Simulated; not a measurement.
## BAs (honeycomb bilayer): band edges against the vacuum level

Aim: where the band edges of BAs (honeycomb bilayer) lie below the vacuum, level by level.

Method: density functionals and G0W0, plane waves, PAW, Coulomb interaction cut off across the vacuum.

### Step 1. Starting point

The cell holds 4 atoms: 2 B and 2 As. Its edges and angles: a = 3.371 Å, b = 3.371 Å, c = 30.500 Å, α = 90.0°, β = 90.0°, γ = 120.0°. Regions: layer 1 (BAs-hc), 2 atoms (1 B and 1 As); layer 2 (BAs-hc), 2 atoms (1 B and 1 As). Vacuum lies along c.

The structure was relaxed with PBE-D3(BJ). The runs that relaxed it are not among those shown. The Coulomb interaction is cut off across the vacuum.

### Step 2. PBE, 6×6×1 mesh

Levels along a band path, at the cheap level, show where the edges lie and whether the meshes to come will hold them.

This step: DFT, PBE, plane waves, PAW; PAW set soft_1.

Input file input.yaml:

```yaml
crystal:
  lattice:
    - [3.371343881, 0.0, 0.0]
    - [-1.6856719405, 2.9196694459, 0.0]
    - [0.0, 0.0, 30.5]
  atoms:
    - { symbol: B, position: [0.3333333333, 0.6666666667, 0.4413039236] }
    - { symbol: As, position: [0.6666666667, 0.3333333333, 0.4398083649] }
    - { symbol: B, position: [0.0, 0.0, 0.5601916351] }
    - { symbol: As, position: [0.3333333333, 0.6666666667, 0.5584860113] }
  periodic: [true, true, false]
kpoints:
  mp_grid: { grid: [6, 6, 1] }
  band_path:
    path:
      - [0, 0, 0]
      - [0.5, 0, 0]
      - [0.3333333333333, 0.3333333333333, 0]
      - [0, 0, 0]
    npoints: 10
hamiltonian:
  xc: pbe
  pseudopotentials: { kind: paw, paw: { folder: soft_1 } }
scf:
  occupations: { method: fermi_dirac, width: 0.02 }
  n_extra_bands: 5
output:
  eigenvalues: true
  write_density: true
  write_potential: true
  elf: true
  volumetric_format: npy
```

The run is started by

```sh
$ dft run input.yaml --threads 4 --pin off --max-ram 17510MiB --backend cpu --events-out ev --progress --plain --runs-dir out
```

Numbers of over 12 decimals in the logs are rounded to 6 here.

What it wrote:

```text
scf.n_extra_bands = 5 over 18 filled bands (N_el = 36.0): the run solves 23 bands
Engine: dft, aarch64-unknown-linux-gnu
Pseudopotentials: kind: paw
Pseudopotential: B, paw, valence charge 3, recommended cutoff 420 eV (normal), soft_1/B.paw
Pseudopotential: As, paw, valence charge 15, recommended cutoff 420 eV (normal), soft_1/As.paw
Functional definition: PBE
  parameter kappa = 0.804
  parameter beta = 0.066725
  exchange = pbe_x(kappa = kappa, mu = beta*pi^2/3)
  correlation = pbe_c(beta = beta)
Crystal: 4 atoms, lattice volume = 300.218 Å³
Basis set: ecut = 420 eV, 5897 PW (Γ)
Bands: 23, of which v1, the nominal top of the filled ones, is band 18 counted from 1 (17 counted from 0)
Symmetry: 6 space group operations
Space group: P3m1 (ITA 156), of the structure as read, at distance tolerance 6.7e-5 Å
k-points: 7 of 36 (time reversal used)
Non-local potential: B, projectors of the file, l = 0: 2, l = 1: 2, l = 2: 1
Non-local potential: As, projectors of the file, l = 0: 2, l = 1: 2, l = 2: 3, l = 3: 1
PAW form: soft (Blöchl's): semilocal exchange-correlation on the pseudo side does not see the compensation charge
PAW one-centre angular grid: B, 110 points (default); XC on 64 Gauss nodes
PAW one-centre angular grid: As, 590 points (default); XC on 64 Gauss nodes
Initial density: superposition of atomic densities (neutral atoms: chi_scale 0, normalization atom)
Initial wavefunctions: pseudopotential atomic-orbital guess
Functional: x = pbe(κ = 0.804, μ = 0.219515), c = pbe(β = 0.066725)
SCF iter   1: F=—  HF=-10023.929021 eV  |F-HF|=—  |Δ(HF+E_count)|=         —  Δρ=3.38e-2  dr2=4.88e0  ethr=3.10e-3  ⟨swp⟩=11.3  Hψ=1085  notcnv=0
preconditioner: auto → LDOS  [insulator: Δε(μ)=0.162 eV  Ē_g=10.416 eV  σ=0.020 eV  W_gap=0.97  n_scr=18 (ndim 8)  ℏωp=8.6 eV  f_vac=0.730  D(μ)=0.19/eV (n_scr^D=2)  ε∞_Penn≈1.7  β→1.0]
SCF iter   2: F=—  HF=-10024.687562 eV  |F-HF|=—  |Δ(HF+E_count)|=   7.59e-1  Δρ=3.56e-2  dr2=6.16e0  ethr=3.10e-3  ⟨swp⟩=5.3  Hψ=455  notcnv=0  defer=6
preconditioner: auto → Resta (q_TF=auto, 1.916 Å⁻¹)  ε∞=1.7  [insulator: Δε(μ)=1.112 eV  Ē_g=9.957 eV  σ=0.020 eV  W_gap=1.00  n_scr=18 (ndim 8)  ℏωp=8.6 eV  f_vac=0.744  D(μ)=0.00/eV (n_scr^D=0)  ε∞_Penn≈1.7  vacuum switching on, ρ_ref=7.2e-3 e/Å³  β→0.5]
SCF iter   3: F=—  HF=-10022.687011 eV  |F-HF|=—  |Δ(HF+E_count)|=    2.00e0  Δρ=6.95e-3  dr2=2.49e-1  ethr=3.10e-3  ⟨swp⟩=4.4  Hψ=385  notcnv=0  defer=6
SCF iter   4: F=—  HF=-10022.660627 eV  |F-HF|=—  |Δ(HF+E_count)|=   2.64e-2  Δρ=3.19e-3  dr2=1.23e-1  ethr=6.92e-4  ⟨swp⟩=3.7  Hψ=343  notcnv=0  defer=7
SCF iter   5: F=—  HF=-10022.646680 eV  |F-HF|=—  |Δ(HF+E_count)|=   1.39e-2  Δρ=1.24e-3  dr2=1.05e-2  ethr=3.41e-4  ⟨swp⟩=3.9  Hψ=316  notcnv=0  defer=6
SCF iter   6: F=—  HF=-10022.645156 eV  |F-HF|=—  |Δ(HF+E_count)|=   1.52e-3  Δρ=5.14e-4  dr2=2.22e-3  ethr=2.93e-5  ⟨swp⟩=3.1  Hψ=298  notcnv=0  defer=6
SCF iter   7: F=—  HF=-10022.644776 eV  |F-HF|=—  |Δ(HF+E_count)|=   3.80e-4  Δρ=1.66e-4  dr2=2.12e-4  ethr=6.16e-6  ⟨swp⟩=2.6  Hψ=238  notcnv=0  defer=6
SCF iter   8: F=—  HF=-10022.644763 eV  |F-HF|=—  |Δ(HF+E_count)|=   1.31e-5  Δρ=4.46e-5  dr2=1.63e-5  ethr=5.90e-7  ⟨swp⟩=3.3  Hψ=283  notcnv=0  defer=6
SCF iter   9: F=—  HF=-10022.644762 eV  |F-HF|=—  |Δ(HF+E_count)|=   6.68e-7  Δρ=1.36e-5  dr2=1.94e-6  ethr=4.52e-8  ⟨swp⟩=3.9  Hψ=338  notcnv=0  defer=6
SCF iter  10: F=—  HF=-10022.644762 eV  |F-HF|=—  |Δ(HF+E_count)|=   7.19e-8  Δρ=5.72e-6  dr2=1.53e-7  ethr=5.39e-9  ⟨swp⟩=2.6  Hψ=209  notcnv=0  defer=6
SCF iter  11: F=-10022.644762 eV  HF=-10022.644762 eV  |F-HF|=2.27e-9  |Δ(HF+E_count)|=   9.35e-9  Δρ=1.17e-6  dr2=5.72e-9  ethr=2.78e-10  ⟨swp⟩=14.3  Hψ=777  notcnv=0
SCF 1 converged in 11 iterations: F = -10022.644762 eV  dr2 = 5.72e-9
[...]
NSCF: frozen V_eff on 31 k-points
WARN: The output density's exchange-correlation potential varies sharply where the density is thin. Do not read a vacuum level from v_tot or v_xc, or from such a field of the output density. On a cell that repeats whose density bears no net charge and no dipole along the vacuum's axis use v_es (v_loc + v_h of the components); under efield.dipole_correction with no amplitude use v_es + v_field, which holds any externa [...]
SCF converged after 11 iterations
Free energy (F): -10022.644762 eV
Harris-Foulkes:  -10022.644762 eV  (|F-HF|=2.27e-9)
Internal energy: -10022.644762 eV  (E = F + TS)
E sigma→0 (E₀):  -10022.644762 eV
Entropy (-TS):   -0.000000 eV (-0.000 meV/atom)
Fermi energy:    -4.616904 eV
--- Per-component energies (eV) ---
  E_band       = -985.083733
  E_kinetic    = 289.471786
  E_local      = -69912.492503  (includes V_loc(G=0)·N_el)
  E_nonlocal   = -768.150642
  E_hartree    = 34929.460951
  E_xc         = -203.856154
  E_vxc        = -221.260566  (∫ρ·V_xc dr)
  E_paw        = -4184.404869  (= ΣΔE_a)
  E_vpaw       = -231.571649  (= ΣTr[D̂ρ^β])
  E_aug_tail   = 0.000002  (compensation charges beyond the density's cutoff)
  E_ewald      = 29827.326667
  E_smearing   = -0.000000  (= −TS)
  E_closure    = 0.000000  (closes the sum)
  Σ components = -10022.644762   (vs F -10022.644762, Δ=0.00e0)
--- Band table (eV; the first three rows and the last of 7) ---
  k-point 0: bands = [... 14 lower, -6.5882, -6.5882, -6.3188, -6.3188, -1.2925 (-1.2926°), -1.1478 (-1.1480°), -0.9049 (-0.9050°), -0.5522, ... 1 higher]
  k-point 1: bands = [... 14 lower, -8.3274, -7.7345, -7.2988, -7.0187, -1.4128 (-1.4128°), -1.0708 (-1.0707°), -0.7283 (-0.7285°), -0.1144, ... 1 higher]
  k-point 2: bands = [... 14 lower, -8.2924, -8.0052, -7.8730, -6.5679, -2.3483, -2.1023, -1.7948, -1.1888, ... 1 higher]
  k-point 6: bands = [... 14 lower, -11.1016, -10.8319, -5.4007, -4.8771, -4.3567, -3.7359, 1.1884, 1.6420, ... 1 higher]
  ° read free of the cell's end (the report's vacuum.weakly_bound_levels)
```

Wall time 4.5 s (4 threads of Arm Neoverse V1, shared host); peak memory 0.56 GiB.

The column dr2 measures how far the density is from self-consistency, as an energy; F and HF (Harris–Foulkes) agree once it is small.

Numbers from this step:

```
filled bands                    : 18
gap                             : 0.5204 eV
valence top at                  : K
conduction bottom at            : K
least direct gap                : 0.5204 eV
cell height                     : 30.50 Å
thickness between outer atoms   : 3.672 Å
ionisation potential (top face) : 4.753 eV
electron affinity (top face)    : 4.232 eV
```

The gap is direct, at (0.333, 0.333, 0.000).

Planar mean of the electrostatic potential energy against height above the sheet's middle:

| height above the sheet's middle (Å) | planar mean of the electrostatic potential energy (eV) |
| --- | --- |
| -8 | 0.124 |
| -7 | 0.124 |
| -6 | 0.124 |
| -5 | 0.118 |
| -4 | -0.00676 |
| -3 | -2.22 |
| -2 | -13.4 |
| -1 | -6.53 |
| 0 | -0.733 |
| 1 | -7.20 |
| 2 | -14.1 |
| 3 | -2.33 |
| 4 | -0.249 |
| 5 | -0.131 |
| 6 | -0.125 |
| 7 | -0.124 |
| 8 | -0.124 |

### Step 3. HSE06, 6×6×1 mesh

HSE06 mixes in a quarter of exact exchange at short range. Exchange couples all pairs of k points, which makes a full band path dear, so levels are read on the mesh and at chosen points.

This step: DFT, HSE06, plane waves, PAW; PAW set soft_1.

Edit input.yaml of step 2 so:

```diff
@@ -14,13 +14,9 @@
   band_path:
-    path:
-      - [0, 0, 0]
-      - [0.5, 0, 0]
-      - [0.3333333333333, 0.3333333333333, 0]
-      - [0, 0, 0]
-    npoints: 10
+    path: [[0.0, 0.0, 0.0], [0.5, 0.0, 0.0], [0.3333333333, 0.3333333333, 0.0]]
+    npoints: 1
 hamiltonian:
-  xc: pbe
+  xc: hse06
   pseudopotentials: { kind: paw, paw: { folder: soft_1 } }
 scf:
-  occupations: { method: fermi_dirac, width: 0.02 }
+  occupations: { method: fixed }
   n_extra_bands: 5
@@ -28,5 +24 @@
   eigenvalues: true
-  write_density: true
-  write_potential: true
-  elf: true
-  volumetric_format: npy
```

What it wrote:

```text
[...]
davidson cushion auto → on  (no smearing: the cushion is to keep the highest requested band from converging to the state above it; pin scf.eigensolver.cushion to override)
Crystal: 4 atoms, lattice volume = 300.218 Å³
Basis set: ecut = 420 eV, 5897 PW (Γ)
Bands: 23, of which v1, the nominal top of the filled ones, is band 18 counted from 1 (17 counted from 0)
[... 1 set-up line left out ...]
[...]
k-points: 7 of 36 (time reversal used)
[...]
iter 1 solved again at ethr=1.32e-2 eV; its pass at ethr=1.00e-1 eV (dr2=4.74e0 eV) is discarded
[...]
SCF iter   9: F=-10022.643139 eV  HF=-10022.643145 eV  |F-HF|=6.56e-6  |Δ(HF+E_count)|=   2.17e-5  Δρ=7.00e-5  dr2=1.04e-5  ethr=4.77e-7  ⟨swp⟩=4.9  Hψ=569  notcnv=0  defer=4
SCF 1 stopped early in 9 iterations: F = -10022.643139 eV  dr2 = 1.04e-5
[...]
NSCF: frozen V_eff on 3 k-points
hybrid SCF converged: 2 outer / 13 inner (+9 warm-up), last move |dexx| = 2.25e-6 eV, tail = 9.56e-8 eV
Stability not checked: this state was not tested for a lower state beside it, because the functional holds exact exchange (a hybrid, or Hartree-Fock), whose exchange loop this test does not read (fock_operator; see scf.lower_state_search)
Free energy (F): -10025.200292 eV
Frozen-core exchange: fock
[...]
Internal energy: -10025.200292 eV  (E = F + TS)
E sigma→0 (E₀):  -10025.200292 eV
Fermi energy:    -5.209421 eV
[...]
--- Band table (eV; the first three rows and the last of 7) ---
  k-point 0: bands = [... 14 lower, -7.2691, -7.2691, -6.9991, -6.9991, -1.0758, -0.5946, -0.4675, -0.2322, ... 1 higher]
  k-point 1: bands = [... 14 lower, -9.1504, -8.4663, -8.0293, -7.7467, -0.9498, -0.6317, -0.5353, 0.0229, ... 1 higher]
  k-point 2: bands = [... 14 lower, -9.1140, -8.8227, -8.5717, -7.1071, -1.9999, -1.7564, -1.4013, -0.7408, ... 1 higher]
  k-point 6: bands = [... 14 lower, -12.1537, -11.8840, -5.6965, -5.2094, -4.2693, -3.6246, 1.5386, 1.9317, ... 1 higher]
  the weakly bound empty levels are not read free of the cell's end (exact_exchange)
```

The job ended after 68 s (4 threads; peak memory 3.7 GiB).

Numbers from this step:

| Property | Result |
| --- | --- |
| gap | 0.9401 eV |
| valence top at | K |
| conduction bottom at | K |
| least direct gap | 0.9401 eV |
| cell height | 30.50 Å |
| thickness between outer atoms | 3.672 Å |
| ionisation potential (top face) | 5.077 eV |
| electron affinity (top face) | 4.137 eV |
| exact-exchange fraction | 0.25 |

The gap stands +0.42 eV against PBE.

### Step 4. G0W0@PBE, 196 bands, 6×6×1 mesh

G0W0 replaces the xc potential by the self-energy, built once from these orbitals. Only a window of levels is corrected, while the sums run over the empty bands that the input names. This step takes PAW set soft_1 files.

This step: G0W0 on PBE, plane waves, PAW; PAW set soft_1.

Edit input.yaml of step 3 so:

```diff
@@ -13,7 +13,4 @@
   mp_grid: { grid: [6, 6, 1] }
-  band_path:
-    path: [[0.0, 0.0, 0.0], [0.5, 0.0, 0.0], [0.3333333333, 0.3333333333, 0.0]]
-    npoints: 1
 hamiltonian:
-  xc: hse06
+  xc: pbe
   pseudopotentials: { kind: paw, paw: { folder: soft_1 } }
@@ -21,4 +18,7 @@
   occupations: { method: fixed }
-  n_extra_bands: 5
-output:
-  eigenvalues: true
+gw:
+  n_empty_bands: 178
+  ecut_chi: 41
+  qp_bands: [v2, c2]
+  qp_kpoints: band_edges
+  screening: { model: contour_deformation }
```

What it wrote:

```text
[...]
Crystal: 4 atoms, lattice volume = 300.218 Å³
Basis set: ecut = 420 eV, 5897 PW (Γ)
Bands: 22, of which v1, the nominal top of the filled ones, is band 18 counted from 1 (17 counted from 0)
[... 1 set-up line left out ...]
[...]
k-points: 7 of 36 (time reversal used)
[...]
1    20     -1.0708    -8.8981    -4.3539   -14.0424  0.6481    -0.2725    -0.2804  root
[...]
6    17     -5.4008   -12.8815     0.6563   -12.2048  0.6653    -5.4212    -5.4212  root
     6    18     -4.8771   -13.6869     0.9213   -12.6986  0.6651    -4.9446    -4.9441  root
     6    19     -4.3567    -7.8015    -2.9066   -11.0913  0.6567    -3.9411    -3.9736  root
     6    20     -3.7359    -8.6605    -2.8692   -11.9229  0.6613    -3.3069    -3.3426  root
[key lines of the parts left out:]
SCF converged after 10 iterations
Free energy (F): -10022.644762 eV
Fermi energy:    -4.877089 eV
```

Wall time 50 s (4 threads); peak memory 1.6 GiB.

Numbers from this step:

```yaml
bands_summed: 196
plane_waves_in_the_screening_matrix: 181
g0w0_gap_on_the_mesh: 0.9705 eV
k_of_the_valence_top: 0.3333, 0.3333, 0
k_of_the_conduction_bottom: 0.3333, 0.3333, 0
starting_gap_on_the_mesh: 0.5204 eV
least_direct_g0w0_gap_on_the_computed_points: 0.9705 eV
```

The gap on the mesh goes from 0.52 eV to 0.97 eV, a correction of +0.45 eV. Between the two edge states, bare exchange in place of the xc potential would open the gap by 4.28 eV, and correlation takes back 3.83 eV.

### Step 5. G0W0@PBE, 460 bands, 6×6×1 mesh

Another rung: the empty bands reach about as high as the screening cutoff, so the two stay in balance.

Edit input.yaml of step 4 so:

```diff
@@ -18,5 +18,6 @@
   occupations: { method: fixed }
+  convergence: { dr2_threshold: 1.0e-10 }
 gw:
-  n_empty_bands: 178
-  ecut_chi: 41
+  n_empty_bands: 442
+  ecut_chi: 75.0
   qp_bands: [v2, c2]
```

What it wrote:

```text
[...]
Crystal: 4 atoms, lattice volume = 300.218 Å³
Basis set: ecut = 420 eV, 5897 PW (Γ)
Bands: 22, of which v1, the nominal top of the filled ones, is band 18 counted from 1 (17 counted from 0)
[... 1 set-up line left out ...]
[...]
k-points: 7 of 36 (time reversal used)
[...]
3    18     -5.7607   -13.3878     1.0648   -12.0278  0.6453    -6.0715    -6.0560  root
[...]
6    17     -5.4008   -12.8815     0.4389   -12.2048  0.6598    -5.6472    -5.6386  root
     6    18     -4.8771   -13.6869     0.6950   -12.6986  0.6593    -5.1853    -5.1703  root
     6    19     -4.3568    -7.8016    -3.1144   -11.0913  0.6506    -4.1774    -4.1815  root
     6    20     -3.7359    -8.6604    -3.1005   -11.9229  0.6548    -3.5706    -3.5740  root
[key lines of the parts left out:]
SCF converged after 12 iterations
Free energy (F): -10022.644762 eV
Fermi energy:    -4.877061 eV
```

It took 4.4 min on 4 threads; peak memory 4.1 GiB.

Numbers from this step:

```yaml
bands_summed: 460
plane_waves_in_the_screening_matrix: 469
g0w0_gap_on_the_mesh: 0.9888 eV
k_of_the_valence_top: 0.3333, 0.3333, 0
k_of_the_conduction_bottom: 0.3333, 0.3333, 0
starting_gap_on_the_mesh: 0.5203 eV
least_direct_g0w0_gap_on_the_computed_points: 0.9888 eV
```

Against the run with 6×6×1 mesh, 178 empty bands, screening to 41 eV, PAW set soft_1 files, the gap moves by +0.018 eV.

### Step 6. Edges on one scale

Energies in eV below the vacuum level of the top face. Times are wall times on 4 threads of Arm Neoverse V1, shared host, good to a factor of about two.

| level | mesh | ionisation potential | electron affinity | difference | time |
| --- | --- | --- | --- | --- | --- |
| PBE | 6×6×1 | 4.75 | 4.23 | 0.52 | 4.5 s |
| HSE06 | 6×6×1 | 5.08 | 4.14 | 0.94 | 68 s |
| G0W0@PBE, 196 bands | 6×6×1 | 4.82 | 3.85 | 0.97 | 50 s |
| G0W0@PBE, 460 bands | 6×6×1 | 5.05 | 4.06 | 0.99 | 4.4 min |

### Step 7. Outcome

| Quantity | Value |
| --- | --- |
| PBE | IP 4.75 eV, EA 4.23 eV |
| HSE06 | IP 5.08 eV, EA 4.14 eV |
| G0W0@PBE, 460 bands (short of the band limit) | IP 5.05 eV, EA 4.06 eV |
| estimated G0W0 limit | IP 5.21 eV, EA 4.21 eV |
| known limits | not at the basis limit; coarse mesh for a sheet; no spin-orbit coupling |

**Reading.** From 196 to 460 bands the ionisation potential grows by +0.23 eV while the gap changes by +0.02 eV. A line in one over the bands estimates limits of 5.21 eV and 4.21 eV. Against PBE, G0W0 at that limit moves the valence edge by −0.46 eV and the conduction edge by +0.02 eV. The sheet has a dipole: the vacuum levels of its two faces differ (by 0.25 eV in one of the runs), so the bottom face's values shift. Absolute G0W0 levels, the valence edge above all, usually converge more slowly with bands than the gap, and all values hold for this one mesh. The mesh in the plane is coarse for a sheet; gap and any exciton binding can still move on denser ones. The many-body steps are scalar-relativistic: spin-orbit coupling is not in them.

[Paths, hosts, dates, memory and timing lines, banners, echoed tables and standing remarks are left out of the program output.]

[Logs are printed without paths, hosts, clocks, repeated set-up lines and the standing remarks that a program may print on its own settings, such as how far it seeks lower states.]

[Runs of the session that timed out or met a known fault of the program may be left out.]

[Cells called generated may have been cut or substituted from an entry of the Crystallography Open Database or the Materials Project.]

[Hosts, paths, dates, database ids (printed as entryN), source tags and the programs' standing remarks are cut or masked in the printed files.]
